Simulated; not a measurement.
# Phonon-limited resistivity of AlZn in the L10 ordering, part 2 of 3

The plan: relax AlZn in the L10 ordering, check its phonons, and, if the lattice is stable, compute its Eliashberg function and ρ(T).

DFT PBEsol, scalar-relativistic, plane waves, PAW.

So far. Step 4 (Relaxing tightly for phonons): The largest force is now zero by symmetry and the largest stress component 0.0061 GPa, small enough for phonons. Step 5 (Phonons by linear response: q 2×2×1, k 6×6×4): Among the solved wavevectors the lowest mode, translations apart, is 99.7 cm⁻¹, so these are real on this k mesh. The relaxed cell has a = 2.812, c = 3.867 Å (conventional setting).

The structure was built from a prototype and need not be the compound's stable phase.

## (6) Electron–phonon run: q 2×2×1, k 6×6×4, scattering 8×8×8

A first run on coarse meshes.

Input file input.yaml:

```yaml
crystal:
  lattice:
    - [2.8115060781, 0.0, 0.0]
    - [0.0, 2.8115060781, 0.0]
    - [0.0, 0.0, 3.8669850604]
  atoms:
    - { symbol: Al, position: [0.0, 0.0, 0.0] }
    - { symbol: Zn, position: [0.5, 0.5, 0.5] }
kpoints:
  mp_grid: { grid: [6, 6, 4] }
hamiltonian:
  xc: pbesol
scf:
  occupations: { method: methfessel_paxton, width: 0.2 }
output:
  eigenvalues: true
phonons:
  method: dfpt
  qmesh: [2, 2, 1]
  temperatures: { t_max: 1000, t_step: 50 }
  qpath:
    path:
      - [[0.0, 0.0, 0.0], [0.0, 0.5, 0.0], [0.5, 0.5, 0.0], [0.0, 0.0, 0.0], [0.0, 0.0, 0.5], [0.0, 0.5, 0.5], [0.5, 0.5, 0.5], [0.0, 0.0, 0.5]]
      - [[0.0, 0.5, 0.0], [0.0, 0.5, 0.5]]
      - [[0.5, 0.5, 0.0], [0.5, 0.5, 0.5]]
    npoints: 10
  electrical_resistivity:
    mesh: [8, 8, 8]
    temperatures: [20.0, 50.0, 77.0, 100.0, 150.0, 200.0, 300.0, 400.0, 600.0, 800.0]
  electron_occupations: "off"
```

On the command line:

```
> dft run input.yaml --threads 4 --pin off --max-ram 8192MiB --backend cpu --events-out ev --progress --plain --runs-dir out
```

Numbers of over 12 decimals in the logs are rounded to 6 here.

Log:

```text
[...]
Crystal: 2 atoms, lattice volume = 30.567 Å³
Basis set: ecut = 420 eV, 601 PW (Γ), exchange–correlation on 40×40×54 points (8 copies of the dense FFT grid, shifted against one another)
Bands: 12, of which v1, the nominal top of the filled ones, is band 8 counted from 1 (7 counted from 0)
Symmetry: 16 space group operations
k-points: 30 of 144
[...]
SCF iter   1: F=—  HF=-3805.386717 eV  |F-HF|=—  |Δ(HF+E_count)|=         —  Δρ=3.45e-3  dr2=3.40e-3  ethr=1.77e-3  ⟨swp⟩=5.0  Hψ=1930  notcnv=0
[...]
SCF iter   9: F=-3805.385254 eV  HF=-3805.385254 eV  |F-HF|=1.82e-12  |Δ(HF+E_count)|=  3.64e-12  S|Δr|=    0.00e0  Δρ=1.05e-8  dr2=2.25e-14  ethr=1.00e-12  ⟨swp⟩=6.1  Hψ=1469  notcnv=0
SCF 1 converged in 9 iterations: F = -3805.385254 eV  dr2 = 2.25e-14
[...]
SCF iter   1: F=—  HF=-3805.386717 eV  |F-HF|=—  |Δ(HF+E_count)|=         —  Δρ=3.45e-3  dr2=3.40e-3  ethr=1.77e-3  ⟨swp⟩=5.0  Hψ=1930  notcnv=0
[...]
SCF iter   9: F=-3805.385254 eV  HF=-3805.385254 eV  |F-HF|=9.09e-13  |Δ(HF+E_count)|=  4.09e-12  S|Δr|=    0.00e0  Δρ=1.01e-8  dr2=1.92e-14  ethr=1.00e-12  ⟨swp⟩=2.8  Hψ=785  notcnv=0
SCF 2 converged in 9 iterations: F = -3805.385254 eV  dr2 = 1.92e-14
[...]
SCF converged after 9 iterations
[...]
Free energy (F): -3805.385254 eV
[...]
Internal energy: -3805.388944 eV  (E = F + TS)
E sigma→0 (E₀):  -3805.386177 eV
Entropy (-TS):   0.003689 eV (1.845 meV/atom)
Fermi energy:    9.871532 eV
[...]
--- Band table (eV; the first three rows and the last of 30) ---
  k-point 0: bands = [... 4 lower, 2.4449, 2.6028, 7.9408, 10.2622, 16.3896, 16.3896, 17.0806, 20.4912]
  k-point 1: bands = [... 4 lower, 2.4297, 2.6037, 4.6705, 14.6283, 17.0438, 17.0438, 17.2842, 20.9044]
  k-point 2: bands = [... 4 lower, 2.4147, 2.5383, 2.6045, 17.5353, 18.8208, 18.8208, 19.0760, 19.0760]
  k-point 29: bands = [... 4 lower, 2.8368, 10.2836, 10.2836, 10.3016, 10.3016, 10.6500, 11.4650, 12.3068]
[...]
ASR residual: 2.658e-5 → 0.000e0 eV/Å²; symmetrization residual: 1.950e-7 eV/Å²
  ASR residual per site (eV/Å²): 2.66e-5 4.04e-6
  Γ frequencies (cm⁻¹): 0.00 0.00 0.00 146.47 146.47 244.29
--- Phonons (arbitrary-q DFPT): 3 irreducible q on the 2×2×1 mesh ---
[...]
interpolated dispersion: 93 rows × 6 modes
[...]
--- Electrical resistivity: potentials and phonons of a 2×2×1 supercell ---
  scattering by harmonic phonons alone, with no dipole-dipole term; scattering by other electrons, impurities, surfaces and spin disorder is left out, and so is spin–orbit coupling
  the resistivity is that of a variational response, whose dependence on the energy is improved iteratively
  at the Fermi level of each mesh (of a tensor a third of its trace):
           mesh   spin    states/(eV spin)  plasma energy (eV)         λ      λ_tr    ħω_log (meV)
          8×8×8                     0.3366             11.2965    0.4494    0.3864          19.244
          4×4×4                     0.4154             10.3826    0.5223    0.4961          19.881
  resistivity on the deck's mesh, µΩ·cm:
     T (K)       trace/3  mesh converged            xx            yy            zz    lowest order   relaxation time
     20.00     3.2156e-3              no     3.1761e-3     3.1761e-3     3.2947e-3       6.4866e-3         3.9224e-3
     50.00     1.4321e-1              no     1.4354e-1     1.4354e-1     1.4255e-1       1.7984e-1         1.5231e-1
     77.00     4.3434e-1              no     4.3636e-1     4.3636e-1     4.3030e-1       4.8402e-1         4.6755e-1
    100.00     7.3632e-1              no     7.4140e-1     7.4141e-1     7.2614e-1       7.8696e-1         8.0572e-1
    150.00      1.4345e0              no      1.4527e0      1.4527e0      1.3980e0        1.4769e0          1.6051e0
    200.00      2.1241e0              no      2.1591e0      2.1591e0      2.0540e0        2.1601e0          2.3990e0
    300.00      3.4532e0              no      3.5226e0      3.5226e0      3.3145e0        3.4912e0          3.9245e0
    400.00      4.7504e0              no      4.8544e0      4.8544e0      4.5423e0        4.8011e0          5.4077e0
    600.00      7.3228e0              no      7.5023e0      7.5023e0      6.9637e0        7.4117e0          8.3411e0
    800.00      9.8976e0              no      1.0163e1      1.0163e1      9.3667e0        1.0038e1          1.1270e1
  mean free path at 20 K (of a tensor a third of its trace): 24899 nm by what each carries, 18782 by the Fermi surface alone
[...]
Hall coefficient in a weak field at 50 K (a third of the trace): -4.100e-11 m³/C (as a tensor it moves by 18.2 % between the two finest meshes); by each state's relaxation time: -3.460e-11 m³/C; by a constant relaxation time: -2.867e-11 m³/C
[...]
the resistivity times a path that all electrons share, by the Fermi surface of the deck's mesh alone (a third of the trace): 6.033e-16 Ω·m²
  not converged in the mesh (λ; λ_tr; the resistivity at 20 K by 23.27 %; the resistivity at 50 K by 33.64 %; the resistivity at 77 K by 41.30 %; the resistivity at 100 K by 45.45 %; the resistivity at 150 K by 50.77 %; the resistivity at 200 K by 53.39 %; the resistivity at 300 K by 56.53 %; the resistivity at 400 K by 59.52 %; the resistivity at 600 K by 64.46 %; the resistivity at 800 K by 67.41 %): between neighb [...]
  vibrations of 4 cells: unjudged by the run; compare a larger repeat
  the changes of the potential over all sites missed a rigid shift's by 0.00 % (the site terms' by 0.04 %)
  between the force constants' wavevectors the phonons are obtained by Fourier interpolation alone: phonons.electron_occupations is off
```

Elapsed: 20 s, on 4 threads of Intel Xeon Platinum 8488C (Sapphire Rapids), shared host; peak memory 0.64 GiB; 71 s of CPU time.

Numbers from this step:

```yaml
resistivity_at_300_k: 3.453 μΩ cm, mean of the axes
coupling_constant_lambda: 0.4494
density_of_states_at_the_fermi_level: 0.3366 states/eV a spin and cell
log_mean_phonon_energy_omega_log: 19.24 meV
transport_coupling_constant_lambda_tr: 0.3867, 0.3867, 0.3857 (xx, yy, zz)
drude_plasma_energy: 11.18, 11.18, 11.52 eV (xx, yy, zz)
resistivity_times_mean_free_path: 6.237, 6.237, 5.624 × 10⁻¹⁶ Ω m² (xx, yy, zz)
second_moment_phonon_energy_omega: 23.09 meV, from the broadened α²F curve
coupling_lambda_by_branch: 0.067, 0.0697, 0.0824, 0.064, 0.0752, 0.0911 (branches by rank of frequency)
```

Some points of the scattering mesh along the symmetry lines, up to three branches each (those of largest λ), at most 39 rows; the frequencies are those of the scattering step, which can differ from the solved and plainly interpolated ones; single rows converge slowly. Mode couplings:

```csv
q1,q2,q3,branch,ħω (meV),λ_q,half width (meV)
0,0.5,0,4,17.75,0.117,0.039
0,0.5,0,5,26.27,0.0732,0.0534
0,0.5,0,6,38.6,0.12,0.189
0.5,0.5,0,2,14.36,0.0469,0.0102
0.5,0.5,0,5,39.4,0.0822,0.135
0.5,0.5,0,6,39.4,0.0822,0.135
0,0,0.125,1,3.21,0.129,0.0014
0,0,0.125,2,3.21,0.129,0.0014
0,0,0.125,3,5.36,0.357,0.0108
0,0.125,0.5,1,10.23,0.108,0.0119
0,0.125,0.5,5,20.43,0.11,0.0486
0,0.125,0.5,6,25.6,0.121,0.084
0.125,0.5,0.5,1,13.31,0.0629,0.0118
0.125,0.5,0.5,3,17.77,0.0667,0.0223
0.125,0.5,0.5,6,38.5,0.07,0.11
0.375,0.375,0.5,2,17.12,0.0911,0.0283
0.375,0.375,0.5,3,17.12,0.0911,0.0283
0.375,0.375,0.5,5,35.68,0.0887,0.119
0,0.5,0.125,4,17.75,0.114,0.0381
0,0.5,0.125,5,26.27,0.0601,0.0439
0,0.5,0.125,6,38.6,0.119,0.187
0.5,0.5,0,2,14.36,0.0469,0.0102
0.5,0.5,0,5,39.4,0.0822,0.135
0.5,0.5,0,6,39.4,0.0822,0.135
0.5,0.5,0.5,2,17.87,0.077,0.026
0.5,0.5,0.5,5,37.94,0.0832,0.127
0.5,0.5,0.5,6,37.94,0.0832,0.127
```

By its own test the run is not converged in the mesh. λ = 0.449 and 3.45 μΩ cm at 300 K. The run's own test puts 57 % between its two finest meshes on the component of the resistivity at 300 K that moves most, so it is not converged. By the run's own test λ moves by 16 % between its two finest scattering meshes.

## (7) Coupling and resistivity: q 2×2×2, k 8×8×6, scattering 12×12×8

The next rung changes the q mesh, which sets the reach of the force constants and couplings; the k mesh of the density and its response; the scattering mesh, which samples the Fermi surface.

Edit input.yaml of step 6 so:

```diff
@@ -9,3 +9,3 @@
 kpoints:
-  mp_grid: { grid: [6, 6, 4] }
+  mp_grid: { grid: [8, 8, 6] }
 hamiltonian:
@@ -18,3 +18,3 @@
   method: dfpt
-  qmesh: [2, 2, 1]
+  qmesh: [2, 2, 2]
   temperatures: { t_max: 1000, t_step: 50 }
@@ -27,4 +27,3 @@
   electrical_resistivity:
-    mesh: [8, 8, 8]
+    mesh: [12, 12, 8]
     temperatures: [20.0, 50.0, 77.0, 100.0, 150.0, 200.0, 300.0, 400.0, 600.0, 800.0]
-  electron_occupations: "off"
```

Log:

```text
[...]
Crystal: 2 atoms, lattice volume = 30.567 Å³
Basis set: ecut = 420 eV, 601 PW (Γ), exchange–correlation on 40×40×54 points (8 copies of the dense FFT grid, shifted against one another)
Bands: 12, of which v1, the nominal top of the filled ones, is band 8 counted from 1 (7 counted from 0)
Symmetry: 16 space group operations
k-points: 60 of 384
[...]
400.00      5.6836e0              no      5.7479e0      5.7479e0      5.5549e0        5.7394e0          5.9057e0
    600.00      8.6410e0              no      8.7410e0      8.7410e0      8.4408e0        8.7269e0          9.0072e0
    800.00      1.1576e1              no      1.1713e1      1.1713e1      1.1300e1        1.1697e1          1.2079e1
[...]
vibrations of 8 cells: unjudged by the run; compare a larger repeat
[...]
[key lines of the parts left out:]
SCF converged after 9 iterations
Free energy (F): -3805.380329 eV
Fermi energy:    9.877143 eV
```

Elapsed: 44 s, on 4 threads; peak memory 0.69 GiB.

Numbers from this step:

| Property | Result |
| --- | --- |
| zero point energy | 0.05762 eV/cell |
| highest frequency, solved or plainly interpolated | 318.4 cm⁻¹ |
| Debye temperature (second moment) | 317 K |
| resistivity at 300 K | 4.18 μΩ cm, mean of the axes |
| coupling constant λ | 0.5101 |
| density of states at the Fermi level | 0.3378 states/eV a spin and cell |
| log mean phonon energy ħω_log | 15.92 meV |
| transport coupling constant λ_tr | 0.4946, 0.4946, 0.4595 (xx, yy, zz) |
| Drude plasma energy | 11.58, 11.58, 11.36 eV (xx, yy, zz) |
| resistivity times mean free path | 5.81, 5.81, 6.088 × 10⁻¹⁶ Ω m² (xx, yy, zz) |
| second-moment phonon energy ħω₂ | 20.98 meV, from the broadened α²F curve |
| coupling λ by branch | 0.0965, 0.0906, 0.0793, 0.0645, 0.0849, 0.0944 (branches by rank of frequency) |

Some points of the scattering mesh along the symmetry lines, up to three branches each (those of largest λ), at most 39 rows; the frequencies are those of the scattering step, which can differ from the solved and plainly interpolated ones; single rows converge slowly. Mode couplings:

```csv
q1,q2,q3,branch,ħω (meV),λ_q,half width (meV)
0,0.5,0,4,16.12,0.138,0.0381
0,0.5,0,5,23.36,0.0593,0.0343
0,0.5,0,6,32.61,0.135,0.152
0.4167,0.5,0,3,13.38,0.0589,0.0112
0.4167,0.5,0,5,35.57,0.0726,0.0975
0.4167,0.5,0,6,36.26,0.075,0.105
0.0833,0.0833,0,1,3.84,0.165,0.00258
0.0833,0.0833,0,2,4.04,0.139,0.00241
0.0833,0.0833,0,3,7.08,0.267,0.0142
0,0,0.5,1,7.57,0.347,0.0211
0,0,0.5,2,7.57,0.347,0.0211
0,0,0.5,3,13.58,0.212,0.0414
0,0.5,0.5,1,8.55,0.0795,0.00617
0,0.5,0.5,2,9.86,0.073,0.00753
0,0.5,0.5,6,39.47,0.0619,0.102
0.4167,0.5,0.5,3,15.37,0.0911,0.0228
0.4167,0.5,0.5,5,28.87,0.102,0.0899
0.4167,0.5,0.5,6,30.43,0.0857,0.0842
0.0833,0.0833,0.5,1,7.64,0.148,0.00913
0.0833,0.0833,0.5,2,8.71,0.184,0.0148
0.0833,0.0833,0.5,4,16.5,0.138,0.0399
0,0.5,0.375,1,9.43,0.0995,0.0094
0,0.5,0.375,2,10.16,0.0919,0.0101
0,0.5,0.375,6,38.61,0.064,0.101
0.5,0.5,0.5,2,15.69,0.0772,0.0202
0.5,0.5,0.5,5,29.55,0.0845,0.0783
0.5,0.5,0.5,6,29.55,0.0845,0.0783
```

By its own test the run is not converged in the mesh. λ = 0.510 and 4.18 μΩ cm at 300 K, against 0.449 and 3.45 in the run with q 2×2×1, k 6×6×4, scattering 8×8×8 (+13.5 % and +21.1 %). The run's own test puts 46 % between its two finest meshes on the component of the resistivity at 300 K that moves most, more than that change.

## (8) Coupling and resistivity, another input

A variant of the input.

input.yaml, the sections that differ from step 7:

```yaml
kpoints:
  mp_grid: { grid: [6, 6, 4] }
scf:
  occupations: { method: methfessel_paxton, width: 0.2 }
  max_iter: 80
  n_extra_bands: 0
phonons:
  method: dfpt
  qmesh: [2, 2, 1]
  temperatures: { t_max: 1000, t_step: 50 }
  qpath:
    path:
      - [[0.0, 0.0, 0.0], [0.0, 0.5, 0.0], [0.5, 0.5, 0.0], [0.0, 0.0, 0.0], [0.0, 0.0, 0.5], [0.0, 0.5, 0.5], [0.5, 0.5, 0.5], [0.0, 0.0, 0.5]]
      - [[0.0, 0.5, 0.0], [0.0, 0.5, 0.5]]
      - [[0.5, 0.5, 0.0], [0.5, 0.5, 0.5]]
    npoints: 10
  electrical_resistivity:
    mesh: [8, 8, 8]
    temperatures: [20.0, 50.0, 77.0, 100.0, 150.0, 200.0, 300.0, 400.0, 600.0, 800.0]
  electron_occupations: "off"
# crystal, hamiltonian, output: as in step 7
```

Log:

```text
Error: inconsistent input (scf.n_extra_bands, scf.occupations.method): n_bands = 8 leaves no empty band above the 8 bands per channel that the deck's 15 electrons occupy, and the occupations search for the Fermi level (a smearing at a finite width, or tetrahedra): a level found among occupied bands alone can fill a metal as an insulator; raise scf.n_extra_bands until at least 9 bands are solved (omitted, it auto-derives to 12) (see scf.n_extra_bands in the input reference)
```

Run time: 0.09 s. Hardware: 4 threads; peak memory 0.1 GiB.

The input was rejected at the start.

The program's message: “Error: inconsistent input (scf.n_extra_bands, scf.occupations.method): n_bands = 8 leaves no empty band above the 8 bands per channel that the deck's 15 electrons occupy, and the occupations search fo …”

The fault put into the input: no empty bands.

## (9) Couplings at the supercell's wavevectors: supercell 2×2×1, k 10×10×7

Displaced supercells give the couplings at their own wavevectors under any functional, without linear response.

input.yaml, the sections that differ from step 8:

```yaml
kpoints:
  mp_grid: { grid: [10, 10, 7] }
scf:
  occupations: { method: methfessel_paxton, width: 0.2 }
phonons:
  method: fd
  supercell: [2, 2, 1]
  temperatures: { t_max: 1000, t_step: 50 }
  qpath:
    path:
      - [[0.0, 0.0, 0.0], [0.0, 0.5, 0.0], [0.5, 0.5, 0.0], [0.0, 0.0, 0.0], [0.0, 0.0, 0.5], [0.0, 0.5, 0.5], [0.5, 0.5, 0.5], [0.0, 0.0, 0.5]]
      - [[0.0, 0.5, 0.0], [0.0, 0.5, 0.5]]
      - [[0.5, 0.5, 0.0], [0.5, 0.5, 0.5]]
    npoints: 10
  commensurate_couplings: {}
# crystal, hamiltonian, output: as in step 8
```

Log:

```text
[...]
Crystal: 8 atoms, lattice volume = 122.267 Å³
Basis set: ecut = 420 eV, 2401 PW (Γ), exchange–correlation on 80×80×54 points (8 copies of the dense FFT grid, shifted against one another)
Bands: 48, of which v1, the nominal top of the filled ones, is band 30 counted from 1 (29 counted from 0)
Symmetry: 64 space group operations
k-points: 24 of 175
[...]
SCF iter   1: F=—  HF=-15221.572052 eV  |F-HF|=—  |Δ(HF+E_count)|=         —  Δρ=3.18e-7  dr2=5.80e-11  ethr=1.04e-12  ⟨swp⟩=3.0  Hψ=2847  notcnv=0  defer=3
[...]
SCF iter   2: F=-15221.572052 eV  HF=-15221.572052 eV  |F-HF|=7.28e-12  |Δ(HF+E_count)|=  1.82e-12  S|Δr|=    0.00e0  Δρ=6.75e-8  dr2=4.44e-12  ethr=1.00e-12  ⟨swp⟩=5.1  Hψ=3322  notcnv=0
SCF 1 converged in 2 iterations: F = -15221.572052 eV  dr2 = 4.44e-12
[...]
Symmetry: 2 space group operations
k-points: 54 of 175 (time reversal used)
[...]
SCF iter   8: F=-15221.572038 eV  HF=-15221.572038 eV  |F-HF|=5.46e-12  |Δ(HF+E_count)|=  1.64e-11  S|Δr|=    0.00e0  Δρ=3.28e-8  dr2=9.00e-13  ethr=1.00e-12  ⟨swp⟩=4.2  Hψ=9746  notcnv=0
SCF 2 converged in 8 iterations: F = -15221.572038 eV  dr2 = 9.00e-13
[...]
SCF iter   7: F=-15221.572041 eV  HF=-15221.572041 eV  |F-HF|=3.64e-12  |Δ(HF+E_count)|=  3.64e-12  S|Δr|=    0.00e0  Δρ=6.64e-8  dr2=4.27e-12  ethr=1.00e-12  ⟨swp⟩=4.7  Hψ=9869  notcnv=0
SCF 3 converged in 7 iterations: F = -15221.572041 eV  dr2 = 4.27e-12
[...]
SCF converged after 2 iterations
[...]
Free energy (F): -15221.572052 eV
[...]
Internal energy: -15221.571309 eV  (E = F + TS)
E sigma→0 (E₀):  -15221.571866 eV
Entropy (-TS):   -0.000742 eV (-0.093 meV/atom)
Fermi energy:    9.863163 eV
[...]
--- Band table (eV; the first three rows and the last of 24) ---
  k-point 0: bands = [... 26 lower, 7.4595, 7.9414, 9.2334, 10.0595, 10.2599, 12.4853, 12.4853, 13.4849, ... 14 higher]
  k-point 1: bands = [... 26 lower, 7.7118, 7.7118, 9.3749, 10.2010, 10.7806, 10.7806, 11.2868, 11.2868, ... 14 higher]
  k-point 2: bands = [... 26 lower, 8.4386, 8.4386, 8.7054, 8.7054, 9.1913, 9.1913, 9.8055, 10.6254, ... 14 higher]
  k-point 23: bands = [... 26 lower, 4.8840, 5.8019, 10.7283, 10.7283, 11.0686, 12.3154, 12.3154, 12.4014, ... 14 higher]
--- Phonons: 2 displaced members + reference (amplitude 0.0025 Å, Σ member SCF iterations 15) ---
  symmetry images taken by strict's conditions (phonons.symmetry_images: auto; settled by the electron–phonon couplings asked for (phonons.commensurate_couplings))
  ASR residual: 1.496e-4 → 0.000e0 eV/Å²; symmetrization residual: 3.311e-5 eV/Å²
  largest component of a force at the reference: 7.3e-29 eV/Å
  ASR residual per site (eV/Å²): 1.50e-4 1.61e-5
  Γ frequencies (cm⁻¹): 0.00 0.00 0.00 153.73 153.73 246.79
[...]
--- Electron–phonon couplings at the supercell's wavevectors ---
  state of the undisplaced supercell: not shown to be the lowest
  width 0.149 eV: 0.3462 states/eV per spin and cell of the deck; 1.0 effective pairs of levels carry the sum of the wavevector with the fewest (too few for a mean over the Fermi surface: type a denser kpoints.mp_grid, or phonons.commensurate_couplings.mesh where the run serves it)
[...]
the sum of the mean-square elements of a wavevector's modes changes by up to 386 % from one width to the next
  largest symmetry spillage (the part of a state that a symmetry operation carries out of the states read, times the state's relative weight): 3.4e-15; largest part of a state at the Fermi level at other wavevectors: 1.6e-15; largest part that the displaced supercells' bands leave out of one (if empty, times its weight): 5.6e-7; largest element of a rigid motion over the largest of one site's: 4.9e-15
```

The job ended after 9 s (4 threads; peak memory 0.69 GiB; 33 s of CPU time).

Numbers from this step:

```yaml
zero_point_energy: 0.05949 eV/cell
highest_frequency_solved_or_plainly_interpolated: 290.5 cm⁻¹
debye_temperature_second_moment: 320 K
```

At the supercell's wavevectors; few wavevectors, no converged lambda. Couplings at the supercell's wavevectors:

```csv
channel,q1,q2,q3,star,mode,omega (meV),"lambda, width 0.149 eV","lambda, width 0.298 eV","<D²> (eV/Å)², width 0.149 eV","<D²> (eV/Å)², width 0.298 eV"
1,0,0,0,1,4,19.06,0.02596,0.07102,0.02659,0.1292
1,0,0,0,1,5,19.06,0.02596,0.07102,0.02659,0.1292
1,0,0,0,1,6,30.6,1.97e-14,7.36e-6,5.19e-14,3.45e-5
1,0,0.5,0,2,1,11.61,0.01401,0.02259,0.2143,0.1976
1,0,0.5,0,2,2,15.78,0.001014,0.03005,0.02867,0.4859
1,0,0.5,0,2,3,16.34,2.52e-4,0.01181,0.00315,0.08447
1,0,0.5,0,2,4,16.58,0.07913,0.1033,2.47,1.845
1,0,0.5,0,2,5,24.53,2.74e-4,0.02119,0.007717,0.3417
1,0,0.5,0,2,6,35.14,0.1166,0.1344,6.744,4.449
1,0.5,0.5,0,1,1,13.66,6.09e-4,0.03325,0.004024,0.3041
1,0.5,0.5,0,1,2,13.81,0.03254,0.04335,0.1997,0.3682
1,0.5,0.5,0,1,3,13.81,0.03254,0.04335,0.1997,0.3682
1,0.5,0.5,0,1,4,23.99,1.59e-4,0.008775,0.001341,0.1022
1,0.5,0.5,0,1,5,36.01,0.3068,0.1595,6.069,4.366
1,0.5,0.5,0,1,6,36.01,0.3068,0.1595,6.069,4.366
```

Among the solved wavevectors the lowest mode, translations apart, is 93.6 cm⁻¹, so these are real on this k mesh.

(Continued in part 3 of 3.)

[Logs are printed without paths, hosts, clocks, repeated set-up lines and the standing remarks that a program may print on its own settings, such as how far it seeks lower states.]

[Hosts, paths, dates, database ids (printed as entryN), source tags and the programs' standing remarks are cut or masked in the printed files.]
